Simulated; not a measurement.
# What ZrPbO3 (model cell, started as cubic perovskite with Zr in the octahedra) distorts into

Wanted: the energy along a soft mode of ZrPbO3 (model cell, started as cubic perovskite with Zr in the octahedra) and the structure at the end.

Method: DFT PBEsol, scalar-relativistic, plane waves, PAW; PAW set soft_1.

## 1. Set-up

It takes space group Pm-3m (No. 221, cubic). The conventional cell has a = 4.141 Å, b = 4.141 Å, c = 4.141 Å, α = 90.00°, β = 90.00°, γ = 90.00°. Nearest to Pb lie 12 O at 2.93 Å. Nearest to Zr lie 6 O at 2.07 Å. Nearest to O lie 2 Zr at 2.07 Å. Farther neighbours and most contacts between anions are not listed.

## 2. Phonons on a q mesh

The cell comes from relaxations at this level that are not shown. Stability and thermal properties need the whole zone. Linear response on a 2×2×2 q mesh gives force constants as far as a supercell of that size would, and the tensors from the zone-centre run are typed in so that the long-range dipole term is interpolated apart.

Contents of input.yaml:

```yaml
crystal:
  lattice:
    - [4.1411122054, 0.0, 0.0]
    - [0.0, 4.1411122054, 0.0]
    - [0.0, 0.0, 4.1411122054]
  atoms:
    - { symbol: Pb, position: [0.0, 0.0, 0.0] }
    - { symbol: Zr, position: [0.5, 0.5, 0.5] }
    - { symbol: O, position: [0.5, 0.5, 0.0] }
    - { symbol: O, position: [0.5, 0.0, 0.5] }
    - { symbol: O, position: [0.0, 0.5, 0.5] }
kpoints:
  mp_grid: { grid: [12, 12, 12] }
hamiltonian:
  xc: pbesol
  pseudopotentials: { kind: paw, paw: { folder: soft_1 }, xc_functional: pbe }
scf:
  occupations: { method: fixed }
output:
  eigenvalues: true
phonons:
  method: dfpt
  qmesh: [2, 2, 2]
  temperatures: { t_max: 1000, t_step: 50 }
  qpath:
    path:
      - [[0.0, 0.0, 0.0], [0.0, 0.5, 0.0], [0.5, 0.5, 0.0], [0.0, 0.0, 0.0], [0.5, 0.5, 0.5], [0.0, 0.5, 0.0]]
      - [[0.5, 0.5, 0.5], [0.5, 0.5, 0.0]]
    npoints: 10
  non_analytic_term:
    high_frequency_dielectric_tensor: [[6.951, 0.0, 0.0], [0.0, 6.951, 0.0], [0.0, 0.0, 6.951]]
    born_effective_charges:
      - { species: Pb, tensor: [[3.9139, 0.0, 0.0], [0.0, 3.9139, 0.0], [0.0, 0.0, 3.9139]] }
      - { species: Zr, tensor: [[5.9277, 0.0, 0.0], [0.0, 5.9277, 0.0], [0.0, 0.0, 5.9277]] }
      - { species: O, tensor: [[-2.4705, 0.0, 0.0], [0.0, -2.4705, 0.0], [0.0, 0.0, -4.9006]] }
      - { species: O, tensor: [[-2.4705, 0.0, 0.0], [0.0, -4.9006, 0.0], [0.0, 0.0, -2.4705]] }
      - { species: O, tensor: [[-4.9006, 0.0, 0.0], [0.0, -2.4705, 0.0], [0.0, 0.0, -2.4705]] }
    source: "zone-centre run at this cell"
```

Launch:

```
> dft run input.yaml --threads 8 --pin off --max-ram 16384MiB --backend cpu --events-out ev --progress --plain --runs-dir out
```

Numbers of over 12 decimals in the logs are rounded to 6 here.

Output:

```text
Engine: dft, aarch64-unknown-linux-gnu
Pseudopotentials: kind: paw
Pseudopotential: Pb, paw, valence charge 14, recommended cutoff 420 eV (normal), soft_1/Pb.paw
Pseudopotential: Zr, paw, valence charge 12, recommended cutoff 420 eV (normal), soft_1/Zr.paw
Pseudopotential: O, paw, valence charge 6, recommended cutoff 420 eV (normal), soft_1/O.paw
Functional definition: PBEsol
  exchange = pbesol_x
  correlation = pbesol_c
Crystal: 5 atoms, lattice volume = 71.015 Å³
Basis set: ecut = 420 eV, 1357 PW (Γ), exchange–correlation on 60×60×60 points (8 copies of the dense FFT grid, shifted against one another)
Bands: 27, of which v1, the nominal top of the filled ones, is band 22 counted from 1 (21 counted from 0)
Symmetry: 48 space group operations
k-points: 84 of 1728
Non-local potential: Pb, projectors of the file, l = 0: 2, l = 1: 2, l = 2: 2, l = 3: 1
Non-local potential: Zr, projectors of the file, l = 0: 3, l = 1: 2, l = 2: 2, l = 3: 1
Non-local potential: O, projectors of the file, l = 0: 2, l = 1: 2, l = 2: 1
PAW form: soft (Blöchl's): semilocal exchange-correlation on the pseudo side does not see the compensation charge
PAW frozen core: Pb, regenerated for the run's functional, and the local potential with it (the file was generated under x = pbe(κ = 0.804, μ = 0.219515), c = pbe(β = 0.066725))
PAW frozen core: Zr, regenerated for the run's functional, and the local potential with it (the file was generated under x = pbe(κ = 0.804, μ = 0.219515), c = pbe(β = 0.066725))
PAW frozen core: O, regenerated for the run's functional, and the local potential with it (the file was generated under x = pbe(κ = 0.804, μ = 0.219515), c = pbe(β = 0.066725))
PAW one-centre angular grid: Pb, 590 points (default); XC on 64 Gauss nodes
PAW one-centre angular grid: Zr, 590 points (default); XC on 64 Gauss nodes
PAW one-centre angular grid: O, 110 points (default); XC on 64 Gauss nodes
Initial density: superposition of atomic densities (chi_scale 0.1, normalization cell, long waves kept (reshape's long-wave potential 0.00 eV rms))
Initial wavefunctions: pseudopotential atomic-orbital guess
Functional: x = pbesol(κ = 0.804, μ = 0.123457), c = pbesol(β = 0.046)
SCF iter   1: F=—  HF=-17574.414786 eV  |F-HF|=—  |Δ(HF+E_count)|=         —  Δρ=5.49e-2  dr2=3.89e0  ethr=3.10e-3  ⟨swp⟩=4.5  Hψ=8861  notcnv=0  defer=202
preconditioner: auto → Resta (q_TF=auto, 2.519 Å⁻¹)  ε∞=4.4  [insulator: Δε(μ)=2.444 eV  Ē_g=15.576 eV  n_scr=18 (ndim 8)  ℏωp=28.6 eV  f_vac=0.000  ε∞_Penn≈4.4]
SCF iter   2: F=—  HF=-17573.481029 eV  |F-HF|=—  |Δ(HF+E_count)|=   9.34e-1  Δρ=3.20e-2  dr2=1.16e0  ethr=3.10e-3  ⟨swp⟩=3.0  Hψ=4295  notcnv=0  defer=179
SCF iter   3: F=—  HF=-17573.111520 eV  |F-HF|=—  |Δ(HF+E_count)|=   3.70e-1  Δρ=1.50e-2  dr2=1.77e-1  ethr=2.64e-3  ⟨swp⟩=3.2  Hψ=4337  notcnv=0  defer=197
SCF iter   4: F=—  HF=-17573.072233 eV  |F-HF|=—  |Δ(HF+E_count)|=   3.93e-2  Δρ=4.62e-3  dr2=8.97e-3  ethr=4.03e-4  ⟨swp⟩=2.8  Hψ=3841  notcnv=0  defer=238
SCF iter   5: F=—  HF=-17573.071598 eV  |F-HF|=—  |Δ(HF+E_count)|=   6.35e-4  Δρ=7.39e-4  dr2=3.99e-4  ethr=2.04e-5  ⟨swp⟩=2.0  Hψ=3450  notcnv=0  defer=242
SCF iter   6: F=—  HF=-17573.071728 eV  |F-HF|=—  |Δ(HF+E_count)|=   1.30e-4  Δρ=1.66e-4  dr2=1.93e-5  ethr=9.07e-7  ⟨swp⟩=3.3  Hψ=4263  notcnv=0  defer=240
SCF iter   7: F=—  HF=-17573.071729 eV  |F-HF|=—  |Δ(HF+E_count)|=   8.21e-7  Δρ=4.06e-5  dr2=1.28e-6  ethr=4.38e-8  ⟨swp⟩=2.1  Hψ=3137  notcnv=0  defer=197
SCF iter   8: F=—  HF=-17573.071731 eV  |F-HF|=—  |Δ(HF+E_count)|=   2.46e-6  Δρ=5.46e-6  dr2=2.31e-8  ethr=2.92e-9  ⟨swp⟩=2.0  Hψ=3018  notcnv=0  defer=95
SCF iter   9: F=—  HF=-17573.071731 eV  |F-HF|=—  |Δ(HF+E_count)|=   1.41e-8  Δρ=1.28e-6  dr2=1.19e-9  ethr=5.24e-11  ⟨swp⟩=2.1  Hψ=3459  notcnv=0  defer=95
SCF iter  10: F=—  HF=-17573.071731 eV  |F-HF|=—  |Δ(HF+E_count)|=  4.47e-10  Δρ=1.38e-7  dr2=1.11e-11  ethr=2.70e-12  ⟨swp⟩=2.0  Hψ=3257  notcnv=0  defer=95
SCF iter  11: F=-17573.071731 eV  HF=-17573.071731 eV  |F-HF|=3.64e-12  |Δ(HF+E_count)|=  7.28e-12  Δρ=2.18e-8  dr2=1.84e-13  ethr=1.00e-12  ⟨swp⟩=11.3  Hψ=12652  notcnv=0
SCF 1 converged in 11 iterations: F = -17573.071731 eV  dr2 = 1.84e-13
  greatest PAW one-centre occupation: 0.997 electrons in one spin orbital (limit 2), on the Zr atom at site 1 (counted from 0), in its partial waves of l = 0
NSCF: frozen V_eff on 84 k-points
NSCF: frozen V_eff on 343 k-points
DFPT response loops at q = (0, 0, 0) (fractional): preconditioner auto → none (the input reference at scf.mixing.eps_inf says where Resta's filter doesn't serve); β = 0.50; Broyden in place of MSR1
NSCF: frozen V_eff on 686 k-points
DFPT response loops at q = (0, 0, -0.5) (fractional): preconditioner auto → Resta (q_TF=auto, 2.519 Å⁻¹)  ε∞=5.1 (no band partly filled); β = 1.00, the filter's whole step (`scf.mixing.beta` (0.50) is not read by the response loops at its default; to damp them type it under 1.00, their step now; it binds the ground state too); Broyden in place of MSR1
NSCF: frozen V_eff on 686 k-points
DFPT response loops at q = (0, -0.5, -0.5) (fractional): mixed as the last ones told, above
NSCF: frozen V_eff on 686 k-points
DFPT response loops at q = (-0.5, -0.5, -0.5) (fractional): mixed as the last ones told, above
SCF converged after 11 iterations
Free energy (F): -17573.071731 eV
Harris-Foulkes:  -17573.071731 eV  (|F-HF|=3.64e-12)
Internal energy: -17573.071731 eV  (E = F + TS)
E sigma→0 (E₀):  -17573.071731 eV
Fermi energy:    9.665048 eV
--- Per-component energies (eV) ---
  E_band       = -118.107792
  E_kinetic    = 1111.897534
  E_local      = -2420.874851  (includes V_loc(G=0)·N_el)
  E_nonlocal   = 538.296815
  E_hartree    = 867.556448
  E_xc         = -572.604970
  E_vxc        = -595.721781  (∫ρ·V_xc dr)
  E_paw        = -13617.972314  (= ΣΔE_a)
  E_vpaw       = -486.820727  (= ΣTr[D̂ρ^β])
  E_aug_tail   = 0.002322  (compensation charges beyond the density's cutoff)
  E_ewald      = -3479.706471
  E_core_change = 0.333755  (= ΣΔE_core)
  E_smearing   = -0.000000  (= −TS)
  E_closure    = 0.000000  (closes the sum)
  Σ components = -17573.071731   (vs F -17573.071731, Δ=0.00e0)
--- Band table (eV; the first three rows and the last of 84) ---
  k-point 0: bands = [... 18 lower, 8.6315, 9.2831, 9.2831, 9.2831, 13.3660, 13.3660, 13.3660, 16.1539, ... 1 higher]
  k-point 1: bands = [... 18 lower, 8.6141, 9.0764, 9.2672, 9.2672, 13.3690, 13.5115, 13.5115, 15.7179, ... 1 higher]
  k-point 2: bands = [... 18 lower, 8.5667, 8.6743, 9.2416, 9.2416, 13.3772, 13.8871, 13.8871, 14.8380, ... 1 higher]
  k-point 83: bands = [... 18 lower, 6.1212, 9.6395, 9.6395, 9.6395, 15.3551, 15.3551, 15.3551, 16.9524, ... 1 higher]
--- Phonons (Γ-DFPT): 4 representative perturbations + reference (Σ response iterations 13) ---
  ASR residual: 6.103e-5 → 0.000e0 eV/Å²; symmetrization residual: 2.808e-6 eV/Å²
  ASR residual per site (eV/Å²): 1.45e-6 6.10e-5 1.78e-5 1.78e-5 1.78e-5
  Γ frequencies (cm⁻¹): -134.27 -134.27 -134.27 0.00 0.00 0.00 70.40 70.40 70.40 153.94 153.94 153.94 548.92 548.92 548.92
--- Phonons (arbitrary-q DFPT): 4 irreducible q on the 2×2×2 mesh ---
  q = [0.0000, 0.0000, 0.0000] (star 1, of the zone-centre solve; hermiticity 3.60e-7, symmetrization 1.33e-12): -134.27 -134.27 -134.27 0.00 0.00 0.00 70.40 70.40 70.40 153.94 153.94 153.94 548.92 548.92 548.92
  q = [0.0000, 0.0000, -0.5000] (star 3, 9 solved perturbations in 2646 linear systems a pass and spin channel, the states on 343 of 1728 k-point pairs; hermiticity 1.98e-7, symmetrization 1.38e-13): -54.79 -54.79 53.57 53.57 90.47 129.55 139.42 139.42 194.84 194.84 206.18 379.12 543.69 543.69 748.35
  q = [0.0000, -0.5000, -0.5000] (star 3, 9 solved perturbations in 2646 linear systems a pass and spin channel, the states on 343 of 1728 k-point pairs; hermiticity 1.69e-7, symmetrization 3.07e-14): -176.81 -89.62 -89.62 -15.83 117.08 142.43 142.43 212.01 212.01 308.38 308.38 352.23 537.17 601.83 803.56
  q = [-0.5000, -0.5000, -0.5000] (star 1, 4 solved perturbations in 931 linear systems a pass and spin channel, the states on 343 of 1728 k-point pairs; hermiticity 1.39e-7, symmetrization 7.26e-13): -182.42 -182.42 -182.42 -52.05 -52.05 -52.05 294.98 294.98 294.98 297.36 297.36 297.36 591.70 591.70 834.01
  sum rule: each row above includes the acoustic sum rule's correction from the zone centre's row sums; it moved no ω² by more than (0.55 cm⁻¹)²
  mesh force constants: q→R imaginary residual 1.23e-17; ASR residual 6.103e-5 → 0.000e0 eV/Å²; symmetrization residual 1.599e-14 eV/Å²
  interpolated dispersion: 63 rows × 15 modes
  density of states and harmonic sums: on the 16×16×16 q-mesh, interpolated from the force constants of a 2×2×2 supercell (with the dipole–dipole term of supplied tensors)
  largest difference from the sums on the solved wave vectors: F 1.69e-2 eV, S 2.55e-5 and C_V 6.27e-6 eV/K
  zero-point energy: 0.215768 eV/cell   skipped modes (ω ≤ 0): 616, of them read as no rigid motion or as one in doubt: 613 (3.728e0 modes/cell left out, lowest -182.42 cm⁻¹)   left out of the sums: 2.49e-1 of the cell's modes: C_V's classical limit lies that fraction below 3 k_B per atom; for a crystal, a wire or a layer, F and S can be off by more, and a phonons.interpolated_qmesh denser along its periods is the remedy for the sampling
```

It took 2.7 min on 8 threads of Arm Neoverse V2, shared host; peak memory 1.8 GiB.

This step gave:

* gap on the k-mesh: 2.340 eV
* volume per atom: 14.20 Å³
* sum-rule residual before enforcement: 6.10e-5 eV/Å²
* lowest frequency on the path: -182.4 cm⁻¹
* point group: m-3m
* highest frequency on the path or at a solved wavevector: 834.0 cm⁻¹
* highest optical mode at the zone centre (no LO-TO term): 548.9 cm⁻¹
* lowest optical zone-centre mode: -134.3 cm⁻¹
* lowest mode on the q mesh (acoustic modes at Γ apart): -182.4 cm⁻¹

Frequencies (cm⁻¹) solved at each irreducible wavevector; negative means imaginary. Frequencies by wavevector, by row:

```tsv
q in reciprocal lattice units	star	mode 1	mode 2	mode 3	mode 4	mode 13	mode 14	mode 15
0 0 0	1	-134.3	-134.3	-134.3	0	548.9	548.9	548.9
0 0 -0.5	3	-54.8	-54.8	53.6	53.6	543.7	543.7	748.4
0 -0.5 -0.5	3	-176.8	-89.6	-89.6	-15.8	537.2	601.8	803.6
-0.5 -0.5 -0.5	1	-182.4	-182.4	-182.4	-52	591.7	591.7	834
```

Interpolated from a 2×2×2 q mesh, rough between the solved points, with the LO-TO term (at Γ the limit along the path; where Γ stands inside the path, tables give the limit on arrival). Phonon branches along the path, in cm⁻¹:

```tsv
point	branch 1	branch 2	branch 3	branch 4	branch 12	branch 13	branch 14	branch 15
Γ	-134	-134	0	0	323	549	549	684
halfway	-97	-97	39	39	349	547	547	715
X	-55	-55	54	54	379	544	544	748
halfway	-124	-63	-59	-39	368	541	580	771
M	-177	-90	-90	-16	352	537	602	804
halfway	-118	-65	-48	10	352	544	572	736
Γ	-134	-134	0	0	323	549	549	684
halfway	-107	-107	-84	-5	346	571	571	756
R	-182	-182	-182	-52	297	592	592	834
halfway	-127	-119	-77	-45	353	570	582	788
X	-55	-55	54	54	379	544	544	748
jump to R	-182	-182	-182	-52	297	592	592	834
halfway	-180	-126	-126	-36	325	571	597	814
M	-177	-90	-90	-16	352	537	602	804
```

Symmetry leaves 4 wavevectors to solve. The lowest mode among them, the acoustic zeros apart, lies at q = (-0.5, -0.5, -0.5) and is imaginary, 182.4i cm⁻¹, so the energy falls along it.

## 3. The mode frozen in, largest atomic shift 0 Å

The mode followed lies at q = (0, -0.5, -0.5) with frequency 176.8i cm⁻¹, one of the unstable modes though not the softest. At small amplitude the distorted cell has space group no. 127 by a symmetry search on the positions. The undistorted cell that holds it gives the zero of energy on the same k mesh.

System of this step: ZrPbO3 (model cell, started as cubic perovskite with Zr in the octahedra). The structure is cubic, space group Pm-3m (No. 221). The conventional cell has a = 4.141 Å, b = 4.141 Å, c = 4.141 Å, α = 90.00°, β = 90.00°, γ = 90.00°. Nearest to Pb lie 12 O at 2.93 Å. Nearest to Zr lie 6 O at 2.07 Å. Nearest to O lie 2 Zr at 2.07 Å. O has 2 Zr at 2.07 Å nearest. Farther neighbours and most contacts between anions are not listed.

Contents of input.yaml:

```yaml
crystal:
  lattice:
    - [-4.1411122054, 0.0, 0.0]
    - [0.0, -4.1411122054, -4.1411122054]
    - [0.0, -4.1411122054, 4.1411122054]
  atoms:
    - { symbol: Pb, position: [0.0, 0.5, 0.5] }
    - { symbol: Pb, position: [0.0, 0.0, 0.0] }
    - { symbol: Zr, position: [0.5, 0.0, 0.5] }
    - { symbol: Zr, position: [0.5, 0.5, 0.0] }
    - { symbol: O, position: [0.5, 0.25, 0.25] }
    - { symbol: O, position: [0.5, 0.75, 0.75] }
    - { symbol: O, position: [0.5, 0.25, 0.75] }
    - { symbol: O, position: [0.5, 0.75, 0.25] }
    - { symbol: O, position: [0.0, 0.0, 0.5] }
    - { symbol: O, position: [0.0, 0.5, 0.0] }
kpoints:
  mp_grid: { grid: [8, 6, 6] }
hamiltonian:
  xc: pbesol
  pseudopotentials: { kind: paw, paw: { folder: soft_1 }, xc_functional: pbe }
scf:
  occupations: { method: gaussian, width: 0.02 }
output:
  forces: true
  stress: true
  eigenvalues: true
```

Output:

```text
[...]
Crystal: 10 atoms, lattice volume = 142.030 Å³
Basis set: ecut = 420 eV, 2729 PW (Γ), exchange–correlation on 60×80×80 points (8 copies of the dense FFT grid, shifted against one another)
Bands: 54, of which v1, the nominal top of the filled ones, is band 44 counted from 1 (43 counted from 0)
Symmetry: 32 space group operations
[...]
k-points: 50 of 288
[...]
k-point 0: bands = [... 40 lower, 9.2831, 9.2831, 9.2831, 9.6651, 13.3660, 13.3660, 13.3660, 13.9825, ... 4 higher]
  k-point 1: bands = [... 40 lower, 9.0229, 9.1076, 9.2480, 9.5558, 13.4945, 13.5351, 13.6427, 13.8731, ... 4 higher]
  k-point 2: bands = [... 40 lower, 8.9346, 8.9859, 9.1633, 9.2885, 13.4805, 13.8331, 13.9744, 14.0844, ... 4 higher]
  k-point 49: bands = [... 40 lower, 8.9132, 8.9132, 9.6651, 9.6651, 13.9825, 13.9825, 14.1133, 14.1133, ... 4 higher]
[key lines of the parts left out:]
SCF converged after 7 iterations
Free energy (F): -35146.143344 eV
Fermi energy:    10.834884 eV
P = ⅓ Tr σ = 0.0029 GPa (0.029 kbar)
```

Wall time 2.6 s (8 threads); peak memory 0.79 GiB.

Numbers from this step:

```yaml
pressure: 0.002907 GPa
energy_from_the_undistorted_cell: 0 meV/atom
```

At this level the gap is 2.34 eV on the k-mesh of the self-consistent run, which can miss the band edges.

## 4. The mode frozen in, largest atomic shift 0.45 Å

The atoms are moved along the unstable eigenvector, the largest shift by 0.45 Å, with the cell fixed.

input.yaml, the sections that differ from step 3:

```yaml
crystal:
  lattice:
    - [-4.1411122054, 0.0, 0.0]
    - [0.0, -4.1411122054, -4.1411122054]
    - [0.0, -4.1411122054, 4.1411122054]
  atoms:
    - { symbol: Pb, position: [0.0, 0.5, 0.5] }
    - { symbol: Pb, position: [0.0, 0.0, 0.0] }
    - { symbol: Zr, position: [0.5, 0.0, 0.5] }
    - { symbol: Zr, position: [0.5, 0.5, 0.0] }
    - { symbol: O, position: [0.5, 0.1956667705, 0.1956667705] }
    - { symbol: O, position: [0.5, 0.8043332295, 0.8043332295] }
    - { symbol: O, position: [0.5, 0.3043332295, 0.6956667705] }
    - { symbol: O, position: [0.5, 0.6956667705, 0.3043332295] }
    - { symbol: O, position: [0.0, 0.0, 0.5] }
    - { symbol: O, position: [0.0, 0.5, 0.0] }
# kpoints, hamiltonian, scf, output: as in step 3
```

Output:

```text
[...]
Crystal: 10 atoms, lattice volume = 142.030 Å³
Basis set: ecut = 420 eV, 2729 PW (Γ), exchange–correlation on 60×80×80 points (8 copies of the dense FFT grid, shifted against one another)
Bands: 54, of which v1, the nominal top of the filled ones, is band 44 counted from 1 (43 counted from 0)
Symmetry: 16 space group operations
[...]
k-points: 50 of 288
[...]
k-point 0: bands = [... 40 lower, 9.0464, 9.1285, 9.1285, 9.3258, 13.1317, 13.1317, 13.4388, 14.1458, ... 4 higher]
  k-point 1: bands = [... 40 lower, 8.8315, 8.9672, 9.0187, 9.4592, 13.2388, 13.2529, 13.5882, 13.8938, ... 4 higher]
  k-point 2: bands = [... 40 lower, 8.7893, 8.9499, 9.2065, 9.5265, 13.4848, 13.5571, 13.5792, 13.7712, ... 4 higher]
  k-point 49: bands = [... 40 lower, 8.6833, 8.6833, 9.7569, 9.7569, 13.1226, 13.1226, 14.9327, 14.9327, ... 4 higher]
[key lines of the parts left out:]
SCF converged after 8 iterations
Free energy (F): -35146.418568 eV
Fermi energy:    11.106224 eV
P = ⅓ Tr σ = -2.5082 GPa (-25.082 kbar)
```

It took 2.9 s on 8 threads; peak memory 0.79 GiB.

This step gave:

- pressure: -2.508 GPa
- gap on the k-mesh: 1.998 eV
- energy from the undistorted cell: -27.52 meV/atom

The energy, extrapolated to zero smearing, is -27.52 meV/atom against the undistorted cell.

The run ends at a pressure of -2.51 GPa, with forces up to 0.13 eV/Å.

## 5. Energy along the mode, all amplitudes (two of the runs are shown above)

An imaginary frequency means negative curvature, so the energy should fall and then rise again as anharmonic terms take over.

Numbers from this step:

| Quantity | Value |
| --- | --- |
| depth at the lowest point sampled | 27.52 meV/atom |
| largest atomic shift at that point | 0.45 Å |

Table of energy from the parent by largest atomic shift:

```tsv
largest atomic shift (Å)	energy from the parent (meV/atom)
0.000	0
0.040	-0.585
0.080	-2.29
0.140	-6.67
0.220	-14.6
0.320	-24.4
0.450	-27.5
0.600	0.066
```

Displacement at unit largest shift by atom:

```tsv
atom	x (Å)	y (Å)	z (Å)	size
Pb1	0.00	0.00	0.00	0.00
Pb2	0.00	0.00	0.00	0.00
Zr3	0.00	0.00	0.00	0.00
Zr4	0.00	0.00	0.00	0.00
O5	0.00	1.00	0.00	1.00
O6	0.00	-1.00	0.00	1.00
O7	0.00	0.00	-1.00	1.00
O8	0.00	0.00	1.00	1.00
O9	0.00	0.00	0.00	0.00
O10	0.00	0.00	0.00	0.00
```

The lowest of the steps tried is at 0.45 Å, 27.5 meV/atom below the parent; the bottom of the well need not coincide with a step.

(Part 1 of 2 ends here.)

[Logs are printed without paths, hosts, clocks, repeated set-up lines and the standing remarks that a program may print on its own settings, such as how far it seeks lower states.]

[Hosts, paths, dates, database ids (printed as entryN), source tags and the programs' standing remarks are cut or masked in the printed files.]
